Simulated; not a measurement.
**Phonons of TaTi2 in the C11b ordering**

The plan: relax TaTi2 in the C11b ordering, check its phonons, and, if the lattice is stable, compute its Eliashberg function and ρ(T).

Program: an electronic-structure code. Level of theory: DFT PBE, scalar-relativistic, plane waves, PAW. Results are calculated unless marked as measured.

The structure was built from a prototype and need not be the compound's stable phase.

### Step 1. The structure

The structure is tetragonal, space group I4/mmm (No. 139). The conventional cell has a = 3.290 Å, b = 3.290 Å, c = 9.871 Å, α = 90.00°, β = 90.00°, γ = 90.00°. Nearest to Ta lie 8 Ti at 2.85 Å. Ti has 4 Ta at 2.85 Å and 4 Ti at 2.85 Å nearest. Farther neighbours are not listed.

### Step 2. Relaxing cell and atoms

The structure is brought to rest under this functional.

input.yaml

```yaml
crystal:
  lattice:
    - [3.29044, 0.0, 0.0]
    - [0.0, 3.29044, 0.0]
    - [1.64522, 1.64522, 4.93566]
  atoms:
    - { symbol: Ta, position: [0.0, 0.0, 0.0] }
    - { symbol: Ti, position: [0.66666667, 0.66666667, 0.66666667] }
    - { symbol: Ti, position: [0.33333333, 0.33333333, 0.33333333] }
kpoints:
  mp_grid: { grid: [10, 10, 10] }
hamiltonian:
  xc: pbe
scf:
  occupations: { method: gaussian, width: 0.1 }
output:
  forces: true
  stress: true
  eigenvalues: true
relax:
  adjacent_minimum: "off"
  f_tol: 0.005
  max_steps: 80
  cell: { stress_tol: 0.05 }
```

Run with:

```bash
$ dft run input.yaml --threads 4 --pin off --max-ram 8192MiB --backend cpu --events-out ev --progress --plain --runs-dir out
```

Numbers of over 12 decimals in the logs are rounded to 6 here.

The program printed:

```text
Engine: dft, x86_64-unknown-linux-gnu
Pseudopotentials: kind: paw
Pseudopotential: Ta, paw, valence charge 13, recommended cutoff 420 eV (normal), Ta.paw
Pseudopotential: Ti, paw, valence charge 12, recommended cutoff 420 eV (normal), Ti.paw
Functional definition: PBE
  parameter kappa = 0.804
  parameter beta = 0.066725
  exchange = pbe_x(kappa = kappa, mu = beta*pi^2/3)
  correlation = pbe_c(beta = beta)
Crystal: 3 atoms, lattice volume = 53.438 Å³
Basis set: ecut = 420 eV, 1045 PW (Γ), exchange–correlation on 48×48×80 points (8 copies of the dense FFT grid, shifted against one another)
Bands: 23, of which v1, the nominal top of the filled ones, is band 19 counted from 1 (18 counted from 0)
Symmetry: 16 space group operations
Space group: I4/mmm (ITA 139), of the structure as read, at distance tolerance 3.8e-5 Å
k-points: 102 of 1000
Non-local potential: Ta, projectors of the file, l = 0: 3, l = 1: 2, l = 2: 2, l = 3: 1
Non-local potential: Ti, projectors of the file, l = 0: 3, l = 1: 2, l = 2: 3, l = 3: 1
PAW form: soft (Blöchl's): semilocal exchange-correlation on the pseudo side does not see the compensation charge
PAW one-centre angular grid: Ta, 590 points (default); XC on 64 Gauss nodes
PAW one-centre angular grid: Ti, 590 points (default); XC on 64 Gauss nodes
Initial density: superposition of atomic densities (neutral atoms: chi_scale 0, normalization atom), corrected by the library's trained network
Initial wavefunctions: pseudopotential atomic-orbital guess
Functional: x = pbe(κ = 0.804, μ = 0.219515), c = pbe(β = 0.066725)
SCF iter   1: F=—  HF=-14931.297383 eV  |F-HF|=—  |Δ(HF+E_count)|=         —  Δρ=1.01e-2  dr2=1.73e-1  ethr=1.77e-3  ⟨swp⟩=4.0  Hψ=8302  notcnv=0
preconditioner: auto → Kerker (q_TF=auto, 2.566 Å⁻¹)  [metal: Δε(μ)=0.000 eV  Ē_g=2.977 eV  σ=0.100 eV  W_gap=0.00  n_scr=12 (ndim 8)  ℏωp=18.3 eV  f_vac=0.000  D(μ)=6.67/eV (n_scr^D=110)]
SCF iter   2: F=—  HF=-14931.283849 eV  |F-HF|=—  |Δ(HF+E_count)|=   1.35e-2  Δρ=3.10e-3  dr2=1.70e-2  ethr=4.66e-4  ⟨swp⟩=1.3  Hψ=3199  notcnv=0  defer=7
SCF iter   3: F=—  HF=-14931.282408 eV  |F-HF|=—  |Δ(HF+E_count)|=   1.44e-3  Δρ=8.10e-4  dr2=3.51e-4  ethr=4.58e-5  ⟨swp⟩=2.0  Hψ=2644  notcnv=0  defer=7
SCF iter   4: F=—  HF=-14931.282411 eV  |F-HF|=—  |Δ(HF+E_count)|=   3.34e-6  Δρ=1.94e-4  dr2=1.93e-5  ethr=9.50e-7  ⟨swp⟩=2.1  Hψ=2850  notcnv=0  defer=7
SCF iter   5: F=—  HF=-14931.282417 eV  |F-HF|=—  |Δ(HF+E_count)|=   5.67e-6  Δρ=3.64e-5  dr2=6.88e-7  ethr=5.22e-8  ⟨swp⟩=2.0  Hψ=2711  notcnv=0  defer=7
SCF iter   6: F=-14931.282417 eV  HF=-14931.282417 eV  |F-HF|=2.03e-8  |Δ(HF+E_count)|=   5.84e-8  Δρ=6.27e-6  dr2=2.49e-8  ethr=2.70e-10  ⟨swp⟩=6.1  Hψ=9692  notcnv=0
SCF 1 converged in 6 iterations: F = -14931.282417 eV  dr2 = 2.49e-8
  greatest PAW one-centre occupation: 0.999 electrons in one spin orbital (limit 2), on the Ta atom at site 0 (counted from 0), in its partial waves of l = 0
relax step   1: F+E_penalty+E_count = -14931.28241677 eV  Δ(F+E_penalty+E_count) = +0.000e0 eV  max|allowed force component| = 3.838e-1 eV/Å  Δτ_max = 0.0000 Å  P = -2.600 GPa  Ω = 53.438 Å³  (6 SCF iters, dr2 threshold 1.00e-7 eV, accepted)
Crystal: 3 atoms, lattice volume = 50.502 Å³
Basis set: ecut = 420 eV, 981 PW (Γ), exchange–correlation on 48×48×80 points (8 copies of the dense FFT grid, shifted against one another)
Initial density: handed on by an earlier stage of this run
Initial wavefunctions: those handed on with the density
iter 1 solved again at ethr=2.87e-3 eV; its pass at ethr=3.10e-3 eV (dr2=1.06e0 eV) is discarded
SCF iter   1: F=—  HF=-14931.380801 eV  |F-HF|=—  |Δ(HF+E_count)|=         —  Δρ=2.46e-2  dr2=1.07e0  ethr=2.87e-3  ⟨swp⟩=1.0  Hψ=15085  notcnv=0
preconditioner: auto → Kerker (q_TF=auto, 2.590 Å⁻¹)  [metal: Δε(μ)=0.006 eV  Ē_g=3.245 eV  σ=0.100 eV  W_gap=0.03  n_scr=10 (ndim 8)  ℏωp=18.8 eV  f_vac=0.000  D(μ)=5.78/eV (n_scr^D=78)]
SCF iter   2: F=—  HF=-14931.282835 eV  |F-HF|=—  |Δ(HF+E_count)|=   9.80e-2  Δρ=8.32e-3  dr2=1.46e-1  ethr=2.87e-3  ⟨swp⟩=2.1  Hψ=2826  notcnv=0
SCF iter   3: F=—  HF=-14931.263205 eV  |F-HF|=—  |Δ(HF+E_count)|=   1.96e-2  Δρ=1.88e-3  dr2=6.02e-3  ethr=3.93e-4  ⟨swp⟩=2.1  Hψ=3136  notcnv=0
SCF iter   4: F=—  HF=-14931.262153 eV  |F-HF|=—  |Δ(HF+E_count)|=   1.05e-3  Δρ=3.97e-4  dr2=1.12e-4  ethr=1.63e-5  ⟨swp⟩=2.0  Hψ=3086  notcnv=0  defer=1
SCF iter   5: F=—  HF=-14931.262151 eV  |F-HF|=—  |Δ(HF+E_count)|=   2.25e-6  Δρ=8.47e-5  dr2=4.52e-6  ethr=3.04e-7  ⟨swp⟩=2.0  Hψ=2968  notcnv=0  defer=1
SCF iter   6: F=-14931.262150 eV  HF=-14931.262151 eV  |F-HF|=1.05e-7  |Δ(HF+E_count)|=   2.95e-7  Δρ=1.98e-5  dr2=1.52e-7  ethr=8.11e-10  ⟨swp⟩=6.8  Hψ=11054  notcnv=0
the search or the solves at the SCF's close seem to have found levels that the self-consistency loop had missed (the run counts 5). By its estimate they hold under 1e-12 electrons; where the run keeps them, the occupations were computed again with them
SCF 2 converged in 6 iterations: F = -14931.262150 eV  dr2 = 1.52e-7
  greatest PAW one-centre occupation: 1.000 electrons in one spin orbital (limit 2), on the Ta atom at site 0 (counted from 0), in its partial waves of l = 0
relax step   2: F+E_penalty+E_count = -14931.26215040 eV  Δ(F+E_penalty+E_count) = +2.027e-2 eV  max|allowed force component| = 3.933e-1 eV/Å  Δτ_max = 0.0799 Å  P = +6.478 GPa  Ω = 50.502 Å³  energy of the carried Pulay correction = +5.235e-4 eV  (6 SCF iters, dr2 threshold 3.00e-7 eV, rejected (line search))
Crystal: 3 atoms, lattice volume = 53.240 Å³
Basis set: ecut = 420 eV, 1029 PW (Γ), exchange–correlation on 48×48×80 points (8 copies of the dense FFT grid, shifted against one another)
iter 1 solved again at ethr=3.81e-4 eV; its pass at ethr=3.10e-3 eV (dr2=1.41e-1 eV) is discarded
SCF iter   1: F=—  HF=-14931.324388 eV  |F-HF|=—  |Δ(HF+E_count)|=         —  Δρ=8.65e-3  dr2=1.41e-1  ethr=3.81e-4  ⟨swp⟩=1.0  Hψ=14641  notcnv=0
preconditioner: auto → Kerker (q_TF=auto, 2.568 Å⁻¹)  [metal: Δε(μ)=0.009 eV  Ē_g=2.984 eV  σ=0.100 eV  W_gap=0.05  n_scr=10 (ndim 8)  ℏωp=18.3 eV  f_vac=0.000  D(μ)=6.14/eV (n_scr^D=78)]
SCF iter   2: F=—  HF=-14931.311933 eV  |F-HF|=—  |Δ(HF+E_count)|=   1.25e-2  Δρ=2.75e-3  dr2=1.63e-2  ethr=3.80e-4  ⟨swp⟩=1.7  Hψ=2495  notcnv=0
SCF iter   3: F=—  HF=-14931.310000 eV  |F-HF|=—  |Δ(HF+E_count)|=   1.93e-3  Δρ=6.74e-4  dr2=5.89e-4  ethr=4.40e-5  ⟨swp⟩=1.8  Hψ=2586  notcnv=0
SCF iter   4: F=—  HF=-14931.309902 eV  |F-HF|=—  |Δ(HF+E_count)|=   9.82e-5  Δρ=1.52e-4  dr2=1.52e-5  ethr=1.59e-6  ⟨swp⟩=2.0  Hψ=2914  notcnv=0
[...]
[... from here on, the SCF cycles and remarks between the steps are left out ...]
relax step   4: F+E_penalty+E_count = -14931.31463019 eV  Δ(F+E_penalty+E_count) = -4.726e-3 eV  max|allowed force component| = 1.538e-2 eV/Å  Δτ_max = 0.0041 Å  P = +0.772 GPa  Ω = 52.319 Å³  energy of the carried Pulay correction = +1.961e-4 eV  (6 SCF iters, dr2 threshold 3.00e-7 eV, accepted)
relax step   5: F+E_penalty+E_count = -14931.31598188 eV  Δ(F+E_penalty+E_count) = -1.352e-3 eV  max|allowed force component| = 1.146e-2 eV/Å  Δτ_max = 0.0012 Å  P = +0.271 GPa  Ω = 52.526 Å³  energy of the carried Pulay correction = +1.596e-4 eV  (6 SCF iters, dr2 threshold 3.00e-7 eV, accepted)
relax step   6: F+E_penalty+E_count = -14931.31834355 eV  Δ(F+E_penalty+E_count) = -2.362e-3 eV  max|allowed force component| = 2.241e-2 eV/Å  Δτ_max = 0.0018 Å  P = -0.232 GPa  Ω = 52.762 Å³  energy of the carried Pulay correction = +1.181e-4 eV  (6 SCF iters, dr2 threshold 3.00e-7 eV, accepted)
relax step   7: F+E_penalty+E_count = -14931.31941267 eV  Δ(F+E_penalty+E_count) = -1.069e-3 eV  max|allowed force component| = 7.503e-3 eV/Å  Δτ_max = 0.0067 Å  P = +0.073 GPa  Ω = 52.631 Å³  energy of the carried Pulay correction = +1.410e-4 eV  (6 SCF iters, dr2 threshold 3.00e-7 eV, accepted)
relax step   8: F+E_penalty+E_count = -14931.31930042 eV  Δ(F+E_penalty+E_count) = +1.122e-4 eV  max|allowed force component| = 2.047e-3 eV/Å  Δτ_max = 0.0022 Å  P = +0.259 GPa  Ω = 52.596 Å³  energy of the carried Pulay correction = +1.473e-4 eV  (6 SCF iters, dr2 threshold 4.35e-8 eV, rejected (line search))
relax step   9: F+E_penalty+E_count = -14931.31982439 eV  Δ(F+E_penalty+E_count) = -4.117e-4 eV  max|allowed force component| = 1.607e-3 eV/Å  Δτ_max = 0.0005 Å  P = -0.005 GPa  Ω = 52.685 Å³  energy of the carried Pulay correction = +1.316e-4 eV  (7 SCF iters, accepted)
relax step  10: F+E_penalty+E_count = -14931.31853440 eV  Δ(F+E_penalty+E_count) = +1.290e-3 eV  max|allowed force component| = 4.963e-2 eV/Å  Δτ_max = 0.0087 Å  P = -0.396 GPa  Ω = 52.828 Å³  energy of the carried Pulay correction = +1.064e-4 eV  (6 SCF iters, dr2 threshold 1.77e-8 eV, rejected (line search))
relax step  11: F+E_penalty+E_count = -14931.31963723 eV  Δ(F+E_penalty+E_count) = +1.872e-4 eV  max|allowed force component| = 4.515e-2 eV/Å  Δτ_max = 0.0043 Å  P = +0.333 GPa  Ω = 52.590 Å³  energy of the carried Pulay correction = +1.482e-4 eV  (8 SCF iters, rejected (line search))
relax step  12: F+E_penalty+E_count = -14931.31993826 eV  Δ(F+E_penalty+E_count) = -1.139e-4 eV  max|allowed force component| = 8.907e-4 eV/Å  Δτ_max = 0.0006 Å  P = +0.002 GPa  Ω = 52.688 Å³  energy of the carried Pulay correction = +1.310e-4 eV  (8 SCF iters, accepted)
relax step  13: F+E_penalty+E_count = -14931.31995204 eV  Δ(F+E_penalty+E_count) = -1.379e-5 eV  max|allowed force component| = 8.241e-4 eV/Å  Δτ_max = 0.0003 Å  P = -0.013 GPa  Ω = 52.699 Å³  energy of the carried Pulay correction = +1.291e-4 eV  (6 SCF iters, accepted)
Basis set: ecut = 420 eV, 1039 PW (Γ), exchange–correlation on 48×48×72 points (8 copies of the dense FFT grid, shifted against one another)
Initial wavefunctions: pseudopotential atomic-orbital guess (no wavefunctions were taken with the density)
iter 1 solved again at ethr=3.31e-8 eV; its pass at ethr=3.10e-3 eV (dr2=1.23e-5 eV) is discarded
SCF iter   1: F=—  HF=-14931.319869 eV  |F-HF|=—  |Δ(HF+E_count)|=         —  Δρ=2.98e-4  dr2=1.61e-6  ethr=3.31e-8  ⟨swp⟩=4.0  Hψ=15998  notcnv=0
SCF iter   2: F=—  HF=-14931.319925 eV  |F-HF|=—  |Δ(HF+E_count)|=   5.55e-5  Δρ=1.52e-4  dr2=4.50e-7  ethr=4.35e-9  ⟨swp⟩=1.0  Hψ=2371  notcnv=0
SCF iter   3: F=—  HF=-14931.319949 eV  |F-HF|=—  |Δ(HF+E_count)|=   2.38e-5  Δρ=6.10e-6  dr2=8.49e-9  ethr=1.22e-9  ⟨swp⟩=2.5  Hψ=3695  notcnv=0
SCF iter   4: F=—  HF=-14931.319949 eV  |F-HF|=—  |Δ(HF+E_count)|=   1.94e-8  Δρ=1.62e-6  dr2=6.07e-10  ethr=2.30e-11  ⟨swp⟩=2.3  Hψ=3329  notcnv=0
iter 5 did not close the SCF: its close was put off for the readings that it lacked (scf_convergence_deferred on its scf_iter line)
SCF iter   5: F=-14931.319949 eV  HF=-14931.319949 eV  |F-HF|=1.46e-11  |Δ(HF+E_count)|=  4.73e-10  Δρ=2.45e-7  dr2=2.97e-11  ethr=1.64e-12  ⟨swp⟩=2.1  Hψ=3029  notcnv=0
SCF iter   6: F=-14931.319949 eV  HF=-14931.319949 eV  |F-HF|=0.00e0  |Δ(HF+E_count)|=    0.00e0  Δρ=5.17e-8  dr2=1.62e-12  ethr=1.00e-12  ⟨swp⟩=4.0  Hψ=9581  notcnv=0
SCF 14 converged in 6 iterations: F = -14931.319949 eV  dr2 = 1.62e-12
relax step  14: F+E_penalty+E_count = -14931.31994862 eV  Δ(F+E_penalty+E_count) = +3.420e-6 eV  max|allowed force component| = 6.527e-4 eV/Å  Δτ_max = 0.0000 Å  P = -0.000 GPa  Ω = 52.699 Å³  stress off target by 7.68e-4 GPa  SCF on the basis re-selected at this cell (its energy is not comparable with the rows above)  (6 SCF iters)
basis re-selected at this cell: Δ(F+E_penalty+E_count) = +3.420e-6 eV, ΔP = +0.013 GPa vs the last step (what re-selecting the basis moved, of the pressure what is left beyond the Pulay correction that the steps carried, after the strain that the cell walked since its last selection, with what the two solves' SCF thresholds leave and, on support functions, any second-order correction that the steps lacked; it is no measure of the basis error at this ecutwfc). The dense FFT grid was sized anew with the basis: this SCF ran on 24×24×36 points, the steps before it on 24×24×40, so part of this shift can come from that change (see relax.cell in the input reference). [rest of the remark cut]
SCF converged after 6 iterations
Free energy (F): -14931.319949 eV
Harris-Foulkes:  -14931.319949 eV  (|F-HF|=0.00e0)
Internal energy: -14931.287947 eV  (E = F + TS)
E sigma→0 (E₀):  -14931.303948 eV
Entropy (-TS):   -0.032002 eV (-10.667 meV/atom)
Fermi energy:    15.084020 eV
--- Per-component energies (eV) ---
  E_band       = -418.620184
  E_kinetic    = 911.262082
  E_local      = -2180.388277  (includes V_loc(G=0)·N_el)
  E_nonlocal   = 31.043666
  E_hartree    = 860.991678
  E_xc         = -413.312246
  E_vxc        = -447.856393  (∫ρ·V_xc dr)
  E_paw        = -10491.779748  (= ΣΔE_a)
  E_vpaw       = -454.665013  (= ΣTr[D̂ρ^β])
  E_aug_tail   = 0.000382  (compensation charges beyond the density's cutoff)
  E_ewald      = -3649.105483
  E_smearing   = -0.032002  (= −TS)
  E_closure    = 0.000000  (closes the sum)
  Σ components = -14931.319949   (vs F -14931.319949, Δ=0.00e0)
--- Forces (eV/Å), atoms counted from 1 ---
  atom   1  Ta    -0.00000000     0.00000000     0.00000000
  atom   2  Ti     0.00000000     0.00000000    -0.00065267
  atom   3  Ti     0.00000000     0.00000000     0.00065267
  max |Σ_I F_I| component: 3.94e-31 eV/Å
--- Stress (GPa, compression-positive) ---
       -0.000281       0.000000       0.000000
        0.000000      -0.000281       0.000000
        0.000000       0.000000      -0.000768
  P = ⅓ Tr σ = -0.0004 GPa (-0.004 kbar)
--- Band table (eV; the first three rows and the last of 102) ---
  k-point 0: bands = [... 15 lower, 13.8230, 14.0834, 15.3313, 16.3719, 16.3719, 16.6336, 16.6336, 16.8128]
  k-point 1: bands = [... 15 lower, 13.6698, 14.3155, 15.3714, 16.2786, 16.2786, 16.3441, 16.3441, 17.2708]
  k-point 2: bands = [... 15 lower, 13.2820, 14.8185, 15.4905, 15.9934, 15.9934, 16.2190, 16.2190, 17.4645]
  k-point 101: bands = [... 15 lower, 13.9140, 14.6029, 14.7456, 14.9258, 15.1717, 15.4648, 17.3350, 17.6487]
--- Relaxed structure (13 steps of the walk, 9 accepted, 1 SCFs on fresh bases) ---
  F+E_penalty+E_count = -14931.31994862 eV   max|allowed force component| = 6.527e-4 eV/Å   (the final SCF, on the basis selected at the relaxed cell)
  cell:  # Å, volume = 52.6990 Å³
    - [3.396385, 0, 0.0]
    - [0, 3.396385, 0.0]
    - [1.698193, 1.698193, 4.568447]
  atoms:
    - { symbol: Ta, position: [0, 0, 0] }
    - { symbol: Ti, position: [0.661712, 0.661712, 0.676575] }
    - { symbol: Ti, position: [0.338288, 0.338288, 0.323425] }
```

Wall time 28 s (4 threads of Intel Xeon Platinum 8259CL at 2.50GHz (Skylake/Cascade Lake), shared host); peak memory 0.53 GiB; 1.8 min of CPU time.

Relaxation path:

```
step  energy less that of the first step (eV)  largest force component (eV/Å)  pressure (GPa)  volume (Å³)
   1                                   0.0000                          0.3838           -2.60        53.44
   2                                   0.0203                          0.3933            6.48        50.50
   3                                  -0.0275                          0.0064           -1.43        53.24
   4                                  -0.0322                          0.0154            0.77        52.32
   5                                  -0.0336                          0.0115            0.27        52.53
   6                                  -0.0359                          0.0224           -0.23        52.76
   7                                  -0.0370                          0.0075            0.07        52.63
   8                                  -0.0369                          0.0020            0.26        52.60
   9                                  -0.0374                          0.0016           -0.01        52.68
  10                                  -0.0361                          0.0496           -0.40        52.83
  11                                  -0.0372                          0.0451            0.33        52.59
  12                                  -0.0375                          0.0009            0.00        52.69
  13                                  -0.0375                          0.0008           -0.01        52.70
 14*                                  -0.0375                          0.0007            0.00        52.70
```

Relaxation steps marked * repeat the geometry before them on a plane-wave basis chosen anew for their cell, so energy and pressure can jump there. Relaxation steps 2, 8, 10, 11 were tried and not accepted.

The run keeps the 16 symmetry operations that it works with, so distortions that break them were not tested.

```
conventional cell, symmetrised  before  after  change
                         a (Å)   3.290  3.396  +3.2 %
                         b (Å)   3.290  3.396  +3.2 %
                         c (Å)   9.871  9.137  -7.4 %
              volume (Å³/atom)   17.81  17.57  -1.4 %
```

The atoms that moved most (Å, as changes of fractional coordinates times the final cell):

```
atom     dx     dy      dz  length
 Ti3  0.000  0.000  -0.045   0.045
 Ti2  0.000  0.000   0.045   0.045
```

The relaxed structure:

```
Ta Ti
1.0
     3.39639    0.00000    0.00000
     0.00000    3.39639    0.00000
     1.69819    1.69819    4.56845
Ta Ti
1 2
Direct
  0.00000 0.00000 0.00000
  0.66171 0.66171 0.67658
  0.33829 0.33829 0.32342
```

This step gave:

```
pressure          : -4.44e-4 GPa
volume per atom   : 17.57 Å³
metallic on mesh  : yes
gap on the k-mesh : 0 eV
```

The largest force is now 6.5e-4 eV/Å and the largest stress component 7.7e-4 GPa.

(Part 1 of 3 ends here.)

[Logs are printed without paths, hosts, clocks, repeated set-up lines and the standing remarks that a program may print on its own settings, such as how far it seeks lower states.]

[Hosts, paths, dates, database ids (printed as entryN), source tags and the programs' standing remarks are cut or masked in the printed files.]
